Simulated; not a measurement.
# Twisted silicene bilayer, 87.80° (52 atoms): cost and accuracy of settings

One fixed geometry of twisted silicene bilayer, 87.80° (52 atoms) is solved on a ladder of settings. A setting counts as converged where the r.m.s. difference of forces stays under 1 % of the r.m.s. force.

Calculated with an electronic-structure code; Kohn-Sham DFT, PBE+D4, PAW (set soft_2), plane waves.

Report form: the programs' logs are mostly left out.

**1. Set-up**

The cell holds 52 atoms: 52 Si. Cell: a = 13.917 Å, b = 13.917 Å, c = 16.170 Å, α = 90.0°, β = 90.0°, γ = 120.0°. It derives from Si (silicene). Silicene (a = 3.86 Å) under silicene (a = 3.86 Å), bilayer, commensurate cell of 13 unit cells a layer, twist 87.80 deg; facing planes 3.29 Å apart; 12 Å of vacuum; layers as built, displaced by a Gaussian of 0.01 Å. Regions: layer 1, 26 atoms (26 Si); layer 2, 26 atoms (26 Si). Vacuum lies along c.

**2. Plane-wave single point**

The first run fixes the reference, at a cutoff of 420 eV.

Contents of input.yaml:

```yaml
crystal:
  lattice:
    - [13.9174, 0.0, 0.0]
    - [-6.9587, 12.05282, 0.0]
    - [0.0, 0.0, 16.17]
  atoms:
    - { symbol: Si, position: [0.12894, 0.17973, 0.39789] }
    - { symbol: Si, position: [0.18031, 0.0511, 0.37144] }
    - { symbol: Si, position: [0.20613, 0.48893, 0.3994] }
    - { symbol: Si, position: [0.25679, 0.35987, 0.37024] }
    - { symbol: Si, position: [0.28144, 0.79494, 0.39853] }
    - { symbol: Si, position: [0.33391, 0.66676, 0.37143] }
    - { symbol: Si, position: [0.36016, 0.10385, 0.39871] }
    - { symbol: Si, position: [0.41008, 0.97401, 0.37104] }
[... 40 atom lines left out ...]
    - { symbol: Si, position: [0.02575, 0.58971, 0.62932] }
    - { symbol: Si, position: [0.97365, 0.41026, 0.60087] }
    - { symbol: Si, position: [0.10316, 0.35826, 0.62893] }
    - { symbol: Si, position: [0.05032, 0.17862, 0.60216] }
kpoints:
  mp_grid: { grid: [3, 3, 1] }
hamiltonian:
  xc: pbe
  dispersion: d4
scf:
  occupations: { method: gaussian, width: 0.05 }
output:
  forces: true
  populations: intrinsic
  dos:
    method: { smearing: { sigma: 0.08 } }
    de: 0.1
    projected:
      site_lists:
        Si: [Si]
        layer_1: [0, 1, 2, 3, 4, 5, 6, 7, 8, 9, 10, 11, 12, 13, 14, 15, 16, 17, 18, 19, 20, 21, 22, 23, 24, 25]
        layer_2: [26, 27, 28, 29, 30, 31, 32, 33, 34, 35, 36, 37, 38, 39, 40, 41, 42, 43, 44, 45, 46, 47, 48, 49, 50, 51]
  eigenvalues: true
  write_density: true
  write_potential: true
  volumetric_format: npy
  elf: true
```

Run with:

```bash
dft run input.yaml --threads 4 --pin off --max-ram 8192MiB --backend cpu --events-out ev --progress --plain --runs-dir out
```

Elapsed: 69 s, on 4 threads of Intel Xeon 6975P-C (Granite Rapids), shared host; peak memory 6 GiB.

The program notes that it cut back its work space to fit the memory limit and the exchange-correlation potential is rough where the density is thin.

Numbers from this run:

```
free energy                                   : -33044.9879 eV
free energy per atom                          : -635.4805 eV/atom
SCF cycles                                    : 12
r.m.s. force component                        : 0.2338 eV/Å
longest force                                 : 0.7572 eV/Å
Fermi energy                                  : -0.4485 eV
levels partly filled by over 2 per cent       : 6
potential in mid-vacuum, over the Fermi level : 4.736 eV
potential 4.5 Å over the upper face           : 4.736 eV
potential 4.5 Å under the lower face          : 4.737 eV
```

The r.m.s. force component of 0.23 eV/Å sets the scale for the differences below.

**3. Functional RPBE+D4**

This functional strengthens the gradient correction of exchange, which tends to weaken binding against PBE. Besides, the parameters of the dispersion term change with the functional.

This step: Kohn-Sham DFT, RPBE+D4, PAW (set soft_2), plane waves.

input.yaml, the sections that differ from step 2:

```yaml
hamiltonian:
  xc: rpbe
  dispersion: d4
output:
  forces: true
  populations: true
  dos:
    method: { smearing: { sigma: 0.1 } }
    de: 0.1
    projected:
      site_lists:
        Si: [Si]
        layer_1: [0, 1, 2, 3, 4, 5, 6, 7, 8, 9, 10, 11, 12, 13, 14, 15, 16, 17, 18, 19, 20, 21, 22, 23, 24, 25]
        layer_2: [26, 27, 28, 29, 30, 31, 32, 33, 34, 35, 36, 37, 38, 39, 40, 41, 42, 43, 44, 45, 46, 47, 48, 49, 50, 51]
  eigenvalues: true
# crystal, kpoints, scf: as in step 2
```

Wall time 63 s (4 threads); peak memory 6 GiB; 4.1 min of CPU time.

Forces differ from the reference by 61 meV/Å r.m.s., 26 % of their size.

**4. JTH PAW set (390 eV)**

The potentials are swapped, which tests an error that a higher cutoff doesn't remove. Both sets freeze the same number of core electrons. Besides, the cutoff goes from 420 to 390 eV.

This step: Kohn-Sham DFT, PBE+D4, PAW (jth set), plane waves.

Changes to input.yaml since step 3:

```diff
@@ -10,4 +10,5 @@
 hamiltonian:
-  xc: rpbe
+  xc: pbe
   dispersion: d4
+  pseudopotentials: { kind: paw, source: jth }
 scf:
```

Wall time 63 s (4 threads); peak memory 5.5 GiB; 4 min of CPU time.

Notices of the run: radial quadrature taken.

Keys that differ from the reference: hamiltonian.pseudopotentials.kind = "paw" and hamiltonian.pseudopotentials.source = "jth".

Forces differ from the reference by 7.7 meV/Å r.m.s., 3.3 % of their size.

**5. Functional LDA (no dispersion)**

LDA has no gradient correction and tends to overbind. Besides, the dispersion term is dropped.

This step: Kohn-Sham DFT, LDA, PAW (set soft_2), plane waves.

Changes to input.yaml since step 4:

```diff
@@ -10,5 +10,3 @@
 hamiltonian:
-  xc: pbe
-  dispersion: d4
-  pseudopotentials: { kind: paw, source: jth }
+  xc: lda
 scf:
@@ -19,3 +17,3 @@
   dos:
-    method: { smearing: { sigma: 0.1 } }
+    method: { smearing: { sigma: 0.15 } }
     de: 0.1
```

Wall time 66 s (4 threads); peak memory 5.7 GiB; 4.3 min of CPU time.

Keys that differ from the reference: hamiltonian.dispersion removed and hamiltonian.xc = "lda".

Forces differ from the reference by 51 meV/Å r.m.s., 22 % of their size.

**6. Cutoff 200 eV**

The basis is cut, and this run measures the price in accuracy. It goes from 420 to 200 eV.

This step: Kohn-Sham DFT, PBE+D4, PAW (set soft_2), plane waves.

Changes to input.yaml since step 5:

```diff
@@ -10,3 +10,4 @@
 hamiltonian:
-  xc: lda
+  xc: pbe
+  dispersion: d4
 scf:
@@ -25 +26,3 @@
   eigenvalues: true
+basis:
+  ecutwfc: "200 eV"
```

Run time: 22 s. Hardware: 4 threads; peak memory 2.9 GiB.

The program notes that the cutoff lies under the one recommended for these potentials.

Forces differ from the reference by 52 meV/Å r.m.s., 22 % of their size, far over a tolerance of 1 %; the energy by +146 meV/atom. The setting is coarser than the default on purpose.

**7. Γ point alone**

Dropping to Γ tests how far the cell itself samples the zone.

Changes to input.yaml since step 6:

```diff
@@ -8,3 +8,3 @@
 kpoints:
-  mp_grid: { grid: [3, 3, 1] }
+  mp_grid: { grid: [1, 1, 1] }
 hamiltonian:
@@ -18,3 +18,3 @@
   dos:
-    method: { smearing: { sigma: 0.15 } }
+    method: { smearing: { sigma: 0.08 } }
     de: 0.1
@@ -26,3 +26 @@
   eigenvalues: true
-basis:
-  ecutwfc: "200 eV"
```

The job ended after 11 s (4 threads; peak memory 1.9 GiB).

Forces differ from the reference by 69 meV/Å r.m.s., 30 % of their size, far over a tolerance of 1 %; the energy by +3.1 meV/atom. The setting is coarser than the default on purpose.

**8. The ladder side by side**

Differences are against the plane-wave reference (Kohn-Sham DFT, PBE+D4, PAW (set soft_2), plane waves), whose r.m.s. force component is 0.234 eV/Å. Energies are set beside the reference only for runs with its functional, potentials and electron count. Times are for 4 threads of Intel Xeon 6975P-C (Granite Rapids), shared host. The reference's time includes ELF and grids, which some other runs skip.

```csv
run,"Δ force, r.m.s. (meV/Å)",share of r.m.s. force (%),Δ energy (meV/atom),cycles,time,host memory (GiB)
reference,-,-,-,12,69 s,6.0
functional RPBE+D4,60.8,26.0,-,12,63 s,6.0
JTH PAW set (390 eV),7.66,3.27,-,13,63 s,5.5
functional LDA (no dispersion),51.3,22.0,-,12,66 s,5.7
cutoff 200 eV,52.5,22.4,146,12,22 s,2.9
Γ point alone,69.4,29.7,3.09,12,11 s,1.9
```

**9. The reference in detail**

With the settings judged, the reference run is read for its physics.

Length of the force by element:

```csv
element,coordination,atoms,mean length of the force (eV/Å),spread,least,most
Si,all,52,0.367,0.171,0.0541,0.757
```

Intrinsic-atomic-orbital charges by element:

```csv
element,coordination,atoms,mean charge (e),spread,least,most
Si,all,52,0,0.0088,-0.0159,0.0165
```

By region:

```csv
region,atoms,mean length of the force (eV/Å),net charge (e)
layer 1,26,0.359,0
layer 2,26,0.376,0
```

States in the cell by windows of 1 eV, zero at the Fermi level; the larger projections on atomic orbitals stand beside the total:

```csv
from (eV),to (eV),total,Si p,layer 1,layer 2,Si s
-12,-11,1.8,0.1,0.9,0.9,1.7
-11,-10,16.4,3.0,8.1,8.1,13.2
-10,-9,18.6,5.3,9.2,9.2,13.1
-9,-8,14.3,4.5,7.1,7.1,9.7
-8,-7,11.9,5.7,5.9,5.9,6.0
-7,-6,15.3,8.0,7.6,7.5,7.1
-6,-5,9.3,5.2,4.6,4.6,4.0
-5,-4,14.3,10.8,7.0,7.0,3.2
-4,-3,24.5,22.0,12.1,12.1,2.2
-3,-2,36.0,34.1,17.7,17.8,1.4
-2,-1,28.5,27.2,14.1,14.1,0.9
-1,0,16.7,15.5,8.2,8.2,0.9
0,1,13.0,11.6,6.2,6.2,0.8
1,2,32.4,22.1,14.6,14.6,7.1
```

The curve was stored every 0.10 eV, coarse against its broadening of 0.08 eV, so these counts are rough.

The levels nearest the highest filled one (over half full), pooled over k-points and spins:

```csv
level less the highest filled one (eV),occupation
-0.106,2
-0.103,2
-0.0867,2
-0.055,2.00
-0.0096,1.92
0,1.86
0.0533,0.991
0.0554,0.942
0.0568,0.912
0.065,0.732
0.150,0.006
0.232,0
```

Planar average of the electrostatic potential energy along the normal, with the Fermi level as zero, after a running mean with a triangular window 4 Å wide at its base:

```csv
height (Å),potential energy (eV)
0.0,4.74
0.4,4.74
0.9,4.74
1.3,4.74
1.9,4.73
2.3,4.72
2.7,4.68
3.2,4.50
3.6,4.07
4.2,2.66
4.6,0.87
5.0,-1.33
5.5,-4.21
5.9,-5.69
6.5,-5.83
6.9,-4.58
7.3,-2.83
7.8,-1.08
8.2,-0.89
8.8,-2.29
9.2,-4.02
9.6,-5.52
10.1,-5.94
10.5,-4.80
11.0,-2.08
11.5,0.17
11.9,2.13
12.4,3.83
12.8,4.40
13.3,4.65
13.7,4.71
14.1,4.73
14.7,4.73
15.1,4.74
15.6,4.74
16.0,4.74
```

ELF in the ca plane at fractional y = 0.026, with atoms of Si within 0.2 Å of it. It is the smooth field of the valence electrons, not physical close to the nuclei.

Values, 13 rows by 16 columns, each cell a mean:
```
0.00 0.00 0.00 0.02 0.15 0.36 0.41 0.17 0.08 0.28 0.34 0.24 0.05 0.00 0.00 0.00
0.00 0.00 0.00 0.04 0.34 0.79 0.89 0.53 0.22 0.49 0.53 0.71 0.24 0.02 0.00 0.00
0.00 0.00 0.00 0.01 0.10 0.32 0.45 0.26 0.24 0.65 0.68 0.58 0.15 0.01 0.00 0.00
0.00 0.00 0.00 0.01 0.07 0.21 0.23 0.10 0.37 0.67 0.57 0.23 0.03 0.00 0.00 0.00
0.00 0.00 0.00 0.02 0.17 0.50 0.54 0.51 0.37 0.86 0.85 0.55 0.11 0.01 0.00 0.00
0.00 0.00 0.00 0.02 0.20 0.53 0.50 0.64 0.25 0.63 0.68 0.63 0.16 0.01 0.00 0.00
0.00 0.00 0.00 0.07 0.43 0.77 0.80 0.42 0.45 0.75 0.74 0.37 0.05 0.00 0.00 0.00
0.00 0.00 0.00 0.11 0.57 0.77 0.72 0.37 0.54 0.47 0.46 0.25 0.03 0.00 0.00 0.00
0.00 0.00 0.00 0.03 0.25 0.65 0.77 0.51 0.21 0.45 0.40 0.16 0.02 0.00 0.00 0.00
0.00 0.00 0.00 0.04 0.29 0.62 0.71 0.40 0.09 0.22 0.19 0.08 0.01 0.00 0.00 0.00
0.00 0.00 0.01 0.16 0.66 0.63 0.46 0.31 0.35 0.76 0.69 0.30 0.04 0.00 0.00 0.00
0.00 0.00 0.00 0.08 0.44 0.57 0.48 0.22 0.27 0.71 0.69 0.34 0.05 0.00 0.00 0.00
0.00 0.00 0.00 0.01 0.04 0.09 0.10 0.04 0.03 0.10 0.10 0.05 0.01 0.00 0.00 0.00
```
Columns run along c (16.2 Å), rows up along a (13.9 Å). Atoms in or near the plane, at fractional coordinates: Si at (0.40, 0.59), Si at (0.60, 0.44).

Electrostatic potential energy in the ca plane at fractional y = 0.026, with atoms of Si within 0.2 Å of it. With pseudopotentials it is smooth inside the atoms' cores, unlike the true potential.

Values in eV, 13 rows by 16 columns, each cell a mean:
```
  4   4   4   4   4   1   0   3   3   0  -1   3   4   4   4   4
  4   4   4   4   4  -1  -7   1   2 -16 -23   0   4   4   4   4
  4   4   4   4   4   1  -2   2   3  -7 -11   2   4   4   4   4
  4   4   4   4   4   2   2   3   2  -6  -2   4   4   4   4   4
  4   4   4   4   4  -3 -16  -2   2  -6  -7   3   4   4   4   4
  4   4   4   4   4  -9 -27  -8   2 -11 -16   1   4   4   4   4
  4   4   4   4   3  -5  -9   1   0 -15  -8   3   4   4   4   4
  4   4   4   4   3 -12 -15   2  -3 -26 -14   3   4   4   4   4
  4   4   4   4   4  -1  -7   1   3  -2   0   4   4   4   4   4
  4   4   4   4   4  -1  -4   2   3   2   2   4   4   4   4   4
  4   4   4   4   2 -19 -21   1   2  -6  -2   3   4   4   4   4
  4   4   4   4   3  -8 -10   2   3  -2  -1   3   4   4   4   4
  4   4   4   4   4   3   2   3   3   2   2   4   4   4   4   4
```
Columns run along c (16.2 Å; values clipped at the 3rd and 97th percentile), rows up along a (13.9 Å). Atoms in or near the plane, at fractional coordinates: Si at (0.40, 0.59), Si at (0.60, 0.44).

Intrinsic-atomic-orbital charges run from -0.02 to +0.02 e. Within 0.4 eV of the Fermi level the largest share is Si p (94 % of the projected weight). The potential stands 4.74 eV above the Fermi level over the upper face and 4.74 eV under the lower one, a reading of the work function, with no dipole correction.

**10. Distances and neighbours**

These statistics describe the geometry on which the runs were made.

Normalised to the volume that the atoms fill. Pair distribution function in bins of 0.1 Å:

```csv
r (Å),total
2.15,0.00
2.25,9.25
2.35,0.00
2.45,0.00
2.55,0.00
2.65,0.00
2.75,0.00
2.85,0.00
2.95,0.00
3.05,0.00
3.15,0.00
3.25,0.00
3.35,0.06
3.45,0.31
3.55,0.00
3.65,0.00
3.75,0.52
3.85,6.40
3.95,0.48
4.05,0.44
4.15,0.04
4.25,0.10
4.35,0.88
4.45,2.45
4.55,0.59
4.65,0.34
4.75,0.05
4.85,0.16
4.95,0.45
5.05,0.86
5.15,0.00
5.25,0.33
5.35,0.13
5.45,0.12
5.55,0.30
5.65,0.32
5.75,0.50
5.85,0.73
5.95,2.49
6.05,0.12
6.15,0.16
6.25,0.45
6.35,0.03
6.45,0.44
```

Bonds by pair of elements; cutoffs follow the first minimum of g(r), held within bounds set by covalent radii, and pairs that aren't listed don't count as bonded:

```csv
pair A-B,cutoff (Å),bonds,mean length (Å),spread (Å),shortest (Å),B about A,A about B
Si-Si,2.68,78,2.27,0.013,2.23,3,3
```

How many atoms have how many bonded neighbours:

```csv
element,mean,3
Si,3,52
```

Bond angles, per cent of each kind in bins of 5°:

```csv
angle (°),Si-Si-Si
110–115,1.9
115–120,98.1
```

Bond angles (no mean is given where the spread exceeds 20°):

```csv
angle,count,mean (°),spread (°)
Si-Si-Si,156,116,0.6
```

The first peak of g(r) lies near 2.27 Å. With the cutoffs above, all Si atoms have 3 bonded neighbours. The Si-Si-Si angle averages 116° with a spread of 0.6°.

A closer look about Si16, picked at random: 10 atoms, nearest first, numbered in the order of the input, with positions taken from that point.

```csv
atom,x,y,z,distance (Å),bonds,intrinsic-atomic-orbital charge (e),Fx,Fy,Fz (eV/Å)
Si16,0.00,0.00,0.00,0.00,3,0.00,-0.20,-0.19,-0.17
Si21,2.13,0.59,0.41,2.25,3,-0.01,0.32,0.14,0.31
Si13,-0.54,-2.15,0.44,2.26,3,0.00,0.15,-0.09,0.27
Si15,-1.62,1.54,0.43,2.27,3,0.00,0.07,-0.08,0.69
Si18,-1.06,3.69,0.01,3.84,3,0.00,0.06,0.32,-0.13
Si24,2.68,2.76,-0.03,3.85,3,0.01,0.04,0.01,0.06
Si10,-3.75,0.91,0.00,3.86,3,0.00,-0.27,0.39,-0.15
Si22,3.75,-0.95,-0.02,3.87,3,0.01,-0.02,0.27,-0.06
Si14,1.07,-3.72,0.01,3.87,3,0.01,0.04,0.21,-0.03
Si8,-2.68,-2.79,-0.01,3.87,3,0.01,-0.02,0.05,0.01
```

The column of bonds counts only the pairs Si-Si within 2.68 Å; other neighbours, such as metal atoms beside each other in a compound, aren't counted, and periodic images can show an atom twice.

**11. Outcome**

```
free energy per atom                          : -635.4805 eV/atom
r.m.s. force component                        : 0.2338 eV/Å
potential in mid-vacuum, over the Fermi level : 4.736 eV
wall time of the 6 DFT runs                   : 4.9 min
```

In words: No finished run tests a higher cutoff or a denser k-mesh on its own, so convergence there is open, and in a cell without a clear gap sampling can be the largest error. Of the numerical variants, cutoff 200 eV (22 %) and Γ point alone (30 %) lie over 1 %. Among the changes of functional, dispersion, potentials or spin set against this reference, functional RPBE+D4 moves the forces most, by 61 meV/Å r.m.s. (26 %).

No gap is quoted, since levels at the Fermi energy are partly filled. The potential stands 4.74 eV above the Fermi level over the upper face and 4.74 eV under the lower one, a reading of the work function, with no dipole correction. With the cutoffs above, all Si atoms have 3 bonded neighbours.

**Limits.** The geometry was built by rule, was displaced at random and isn't relaxed at this level: its force components are 0.23 eV/Å r.m.s.

[Logs are printed without paths, hosts, clocks, repeated set-up lines and the standing remarks that a program may print on its own settings, such as how far it seeks lower states.]

[Hosts, paths, dates, database ids (printed as entryN), source tags and the programs' standing remarks are cut or masked in the printed files.]
